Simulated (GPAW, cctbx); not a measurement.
# Bonding in 6H SiC as X-rays see it

Question: by how much does bonding change the X-ray structure factors of 6H SiC, how firmly does DFT give the change, and what does a routine refinement make of it?

The start was typed in with rough parameters and relaxed. All numbers below are calculated.

## Step 1: Relax the structure

The density hangs on the geometry, so cell and atoms are relaxed first, with the symmetry held. The cutoff is set higher than for the density because stress converges slowly with plane waves.

Settings: GPAW 26.7.0, PBE, 670 eV, 7×7×2 k-points (along the axes of the calculation cell), Fermi–Dirac width 0.05 eV, BFGS to 0.03 eV/Å.

```text
cell
1.0
     3.090000000    0.000000000    0.000000000
    -1.545000000    2.676018498    0.000000000
     0.000000000    0.000000000   15.180000000
Si C
6 6
Direct
0.000000000 0.000000000 0.000000000
0.000000000 0.000000000 0.500000000
0.333333333 0.666666667 0.166666667
0.666666667 0.333333333 0.666666667
0.666666667 0.333333333 0.333333333
0.333333333 0.666666667 0.833333333
0.000000000 0.000000000 0.125000000
0.000000000 0.000000000 0.625000000
0.333333333 0.666666667 0.291700000
0.666666667 0.333333333 0.791700000
0.666666667 0.333333333 0.458300000
0.333333333 0.666666667 0.958300000
```

```console
$ OMP_NUM_THREADS=1 mpirun -n 8 gpaw python run.py > gpaw.log
```

```text
BFGS:    0      -89.868270        0.147967
BFGS:    1      -89.869465        0.141923
BFGS:    2      -89.873523        0.122359
BFGS:    3      -89.874861        0.139847
BFGS:    4      -89.876754        0.097168
BFGS:    5      -89.877470        0.049292
BFGS:    6      -89.877809        0.035848
BFGS:    7      -89.877882        0.015473
cell  3.1011 3.1011 15.2186  90.00 90.00 120.00
volume 126.748 A^3, largest force 0.015 eV/A, largest stress 0.06 GPa
```

After 7 steps the volume has changed by +1.0 % and the energy by -0.010 eV; the largest stress left is 0.06 GPa. It took 63 s on 8 cores of Arm Neoverse V2 (shared host), peak memory 2.1 GiB.

Relaxed structure: P6_3mc (no. 186), a = 3.1011 Å, b = 3.1011 Å, c = 15.2186 Å, α = 90.00°, β = 90.00°, γ = 120.00°.

```
atom  mult.    x    y       z
 Si1      2    0    0       0
 Si2      2  1/3  2/3  0.1667
 Si3      2  2/3  1/3  0.3332
  C1      2    0    0  0.1253
  C2      2  1/3  2/3  0.2917
  C3      2  2/3  1/3  0.4582
```

## Step 2: The all-electron density

X-rays see the whole electron density, so the PAW density is rebuilt with its core regions. Subtracting spherical free atoms from the same code cancels the cores and leaves the deformation density Δρ, the part due to bonding.

Settings: PBE, 550 eV, 7×7×2 k-points (along the axes of the calculation cell), Fermi–Dirac width 0.05 eV; primitive cell of 12 atoms.

```console
$ OMP_NUM_THREADS=1 mpirun -n 8 gpaw python run.py > gpaw.log
```

```text
|iter:   1|       0s |  -99.251499 | -0.12 |       |
|iter:   2|       0s |  -97.093572 | -1.92 | -0.57 |
|iter:   3|       1s |  -89.831123 | -0.39 | -0.61 |
...
|iter:  10|       5s |  -89.861295c| -6.24 | -3.88 |
|iter:  11|       6s |  -89.861293c| -7.09 | -4.18c|
|iter:  12|       6s |  -89.861293c| -7.53c| -4.52c|
```

```text
grid (36, 36, 168)  electrons 120.000  moved by bonding 3.925 e
deformation density beyond 0.5 A of the nuclei: max 0.292, min -0.162 e/A^3
atom        x       y       z   Voronoi charge  moment
Si1    0.0000  0.0000  1.0000      0.389       0.00
Si2    0.0000  0.0000  0.5000      0.389       0.00
Si3    0.3333  0.6667  0.1667      0.382       0.00
Si4    0.6667  0.3333  0.6667      0.382       0.00
Si5    0.6667  0.3333  0.3332      0.384       0.00
Si6    0.3333  0.6667  0.8332      0.384       0.00
C 7    0.0000  0.0000  0.1253     -0.385       0.00
C 8    0.0000  0.0000  0.6253     -0.385       0.00
C 9    0.3333  0.6667  0.2917     -0.383       0.00
C 10   0.6667  0.3333  0.7917     -0.383       0.00
C 11   0.6667  0.3333  0.4582     -0.387       0.00
C 12   0.3333  0.6667  0.9582     -0.387       0.00
mean inner potential of superposed free atoms 18.964 V
total magnetic moment 0.000 muB
```

Deformation density in a plane through the shortest contact of the Si atom at the origin, in 0.01 e/Å³ (clipped at ±99); x from -1.6 to 3.5 Å, y from 2.4 down to -2.4 Å:

```text
  4   6   2   5  10   5  -1  -4  -5  -5  -6  -6  -5  -2   1   2
 20  23   .   .   .   3  -1  -4  -4  -5  -5  -5  -4  -4  -3  -1
 21  24   .   .   .   3  -1  -4  -4  -4  -4  -5  -5  -5  -4  -3
  6  10  12  24  26  11  -1  -4  -4  -3  -2  -1  -2  -4  -5  -5
 -3   2   8  19  19   5  -6  -3   1   1   2   6   5   0  -4  -5
 -5  -5  -6  -4   0   .  -7   6  16   9   .   9   7   2  -3  -4
 -6  -8 -13 -13   .   .   .  17  29   .   .   .   1   0  -3  -4
 -5  -6  -9 -10  -7   .  -8   6  17  12   .  20  13   3  -3  -4
 -5  -5  -5  -6  -9 -13 -12  -4   3   8  18  28  18   2  -4  -3
 -5  -5  -4  -4  -6  -8  -8  -6  -3  -1   4   9   4  -7  -4   5
 -5  -5  -5  -5  -5  -5  -6  -6  -6  -9 -13   .   .   .   5  22
 -5  -5  -5  -4  -5  -5  -6  -6  -6  -9 -13   .   .   .   5  22
 -4  -4  -3  -1  -1  -3  -5  -5  -5  -6  -7  -8 -12 -15  -6   6
```

Atoms in or within 0.15 Å of the plane: Si (2.5, -1.8), Si (0.0, 0.0), C (1.9, 0.0), C (-0.6, 1.8) Å. Dots mark points within about 0.45 Å of a nucleus; large values next to them are atomic features.

C gains most (-0.39 e) and Si loses most (+0.39 e), in averages over each element's sites, as electronegativity suggests. Such charges fall far short of formal ones, since overlapping free atoms already put density on their neighbours. Along the shortest contact from the Si atom at the map's origin, Si–C at 1.90 Å, Δρ is +0.25 e/Å³ at the midpoint and highest, +0.29, 1.14 Å from Si (points within 0.5 Å of a nucleus left out): a bond charge, the mark of covalency, pulled towards C. At the midpoints of other shortest contacts it is +0.03 (Si–Si, 3.10 Å) and -0.05 (C–C, 3.10 Å) e/Å³. Point values carry grid noise of about 0.01 e/Å³. The run needed 12 iterations, 14 s.

## Step 3: Structure factors

The Fourier components of Δρ, added to those of the free atoms, give the static X-ray structure factors; the Mott–Bethe relation turns them into the Fourier components V of the potential that fast electrons feel.

```text
static structure factors of the conventional cell: F in electrons, V (Mott-Bethe) in volts
   h  k  l      d  |F| table  |F| free   |F| DFT   change   |V| free  |V| DFT  change %
   0  0  2  7.6093     0.119     0.119     0.130    0.011     0.018    0.006        -
   0  0  4  3.8047     0.102     0.102     0.110    0.008     0.014    0.014        -
   1  0  0  2.6856     0.000     0.000     0.005    0.005     0.000    0.001        -
   1  0  1  2.6448    22.118    22.156    22.893    0.737     2.596    2.406     -7.3
   0  0  6  2.5364    62.301    62.414    63.606    1.192     6.824    6.493     -4.9
   1  0  2  2.5325    31.098    31.154    31.738    0.584     3.401    3.239     -4.8
   1  0  3  2.3735    25.875    25.915    25.512   -0.403     2.289    2.326      1.6
   1  0  4  2.1941    17.948    17.954    17.209   -0.745     1.045    1.175     12.4
   1  0  5  2.0138    12.374    12.374    12.278   -0.096     0.935    0.937      0.2
   0  0  8  1.9023     0.258     0.259     0.271    0.012     0.028    0.026     -6.4
   1  0  6  1.8440     0.082     0.082     0.082   -0.000     0.012    0.012        -
   1  0  7  1.6898    17.553    17.553    17.640    0.087     1.514    1.505     -0.6
   1  0  8  1.5523    31.079    31.067    31.052   -0.015     2.538    2.539      0.0
   1  1  0  1.5505    61.922    61.898    61.834   -0.064     5.052    5.057      0.1
```

The largest X-ray change is +1.19 e on 006, 1.9 % of |F|. For electrons V goes as (Z − F)/g², so a change of F counts against Z − F, which is small at low angle and wherever the atoms' terms cancel: |V| of 104 moves by +12.4 % (1.04 to 1.18 V) against -4.1 % in |F|. The last three rows change by 0.09 e or less, against 1.19 e at the top: the effect is concentrated at low angle. The tabulated Hartree–Fock atoms differ from the free DFT atoms by up to 0.11 e, so the choice of reference atom matters too.

## Step 4: The functional ladder

The same geometry is run with other functionals, to see whether the bonding signal is larger than the spread between approximations. Free atoms are LDA for LDA and PBE otherwise; meta-GGAs and hybrids keep PBE cores. Any other changed setting is in the row's label.

| run | ΔF 006 (e) | ΔF 104 (e) | ΔF 101 (e) | q(C) (e) | moved (e) | time |
| --- | --- | --- | --- | --- | --- | --- |
| PBE | +1.192 | -0.745 | +0.737 | -0.385 | 3.925 | 14 s |
| LDA | +1.172 | -0.753 | +0.728 | -0.381 | 3.884 | 13 s |
| RPBE | +1.176 | -0.756 | +0.734 | -0.393 | 3.950 | 14 s |
| r2SCAN | +1.180 | -0.781 | +0.746 | -0.420 | 4.158 | 26 s |
| PBE 300 eV | +1.166 | -0.699 | +0.719 | -0.374 | 3.854 | 7.7 s |
| PBE 750 eV | +1.192 | -0.746 | +0.736 | -0.385 | 3.921 | 18 s |
| PBE 3×3×1 | +1.219 | -0.770 | +0.777 | -0.399 | 4.086 | 7.4 s |
| PBE 150 eV (unsound) | +0.905 | -0.250 | +0.527 | -0.319 | 4.390 | 5.1 s |

At the base's settings ΔF(006) spans +1.172 to +1.192 e, a spread of 2 % of the PBE value; over the three listed reflections the spread is at most 5 %, so sign and size hold across the functionals. The run marked unsound (cutoff far too low) misses ΔF(006) by 0.287 e. Times are from shared hosts.

## Step 5: Refining ordinary atoms against data with bonding

Routine crystallography fits spherical atoms. To see the bias, intensities are simulated from tabulated atoms plus the DFT change ΔF, so that bonding alone can misfit (3870 reflections of the full sphere, merged to the counts below, to 0.5 Å, 0.5 % proportional noise plus counting noise, assumed isotropic U as listed, Δρ smeared by the mean U) and refined with cctbx over different ranges.

```csv
range,data,R1,GooF,U Si1 (true 0.0069),U Si2 (true 0.0069),U Si3 (true 0.0069),U C1 (true 0.0085),largest shift (Å),"Δρ max, min (e/Å³)"
all data,495,0.0078,1.95,0.0069,0.0068,0.0070,0.0086,0.0012,"0.19, -0.14"
"low resolution, d > 0.84",131,0.0098,3.51,0.0068,0.0068,0.0067,0.0076,0.0032,"0.18, -0.11"
"high order, d < 0.75",331,0.0054,0.93,0.0069,0.0068,0.0071,0.0087,0.0005,"0.10, -0.08"
"occupancies free, d > 0.7",199,0.0088,2.55,0.0066,0.0068,0.0069,0.0102,0.0015,"0.21, -0.10"
```

With all data GooF is 1.95, so the misfit of spherical atoms stands above the noise; the top residual peak lies 1.01 Å from C and 1.06 Å from Si, between them. No U is off by more than 3 s.u. at low resolution. With Si1 held at 1 and the scale free, the other occupancies refine to Si2 1.003(0.015), Si3 1.008(0.017), C1 1.058(0.014) and C2 1.042(0.022), on sites that are all full: they absorb part of the misfit, and only ratios to the fixed site mean anything.

## Step 6: Answer

Bonding moves 3.92 e in the primitive cell of 6H SiC and changes the structure factors of the conventional cell in the table above by at most 1.19 e (006, 1.9 %), and among reflections above 2 % of the strongest by up to 4.1 % (104). The shortest bond, Si–C, has Δρ = +0.25 e/Å³ at its midpoint, a covalent bond charge. At the base's settings ΔF(006) spans +1.172 to +1.192 e, a spread of 2 % of the PBE value; over the three listed reflections the spread is at most 5 %, so sign and size hold across the functionals. With all data GooF is 1.95, so the misfit of spherical atoms stands above the noise. Limits: static density, frozen cores, no spin–orbit coupling.

[Outputs are excerpts: Python notices, other lines and further rows are left out; steps that failed or that the build refused (PBEsol, TPSS) are not shown.]

[Logs are printed without paths, hosts, clocks, repeated set-up lines and the standing remarks that a program may print on its own settings, such as how far it seeks lower states.]
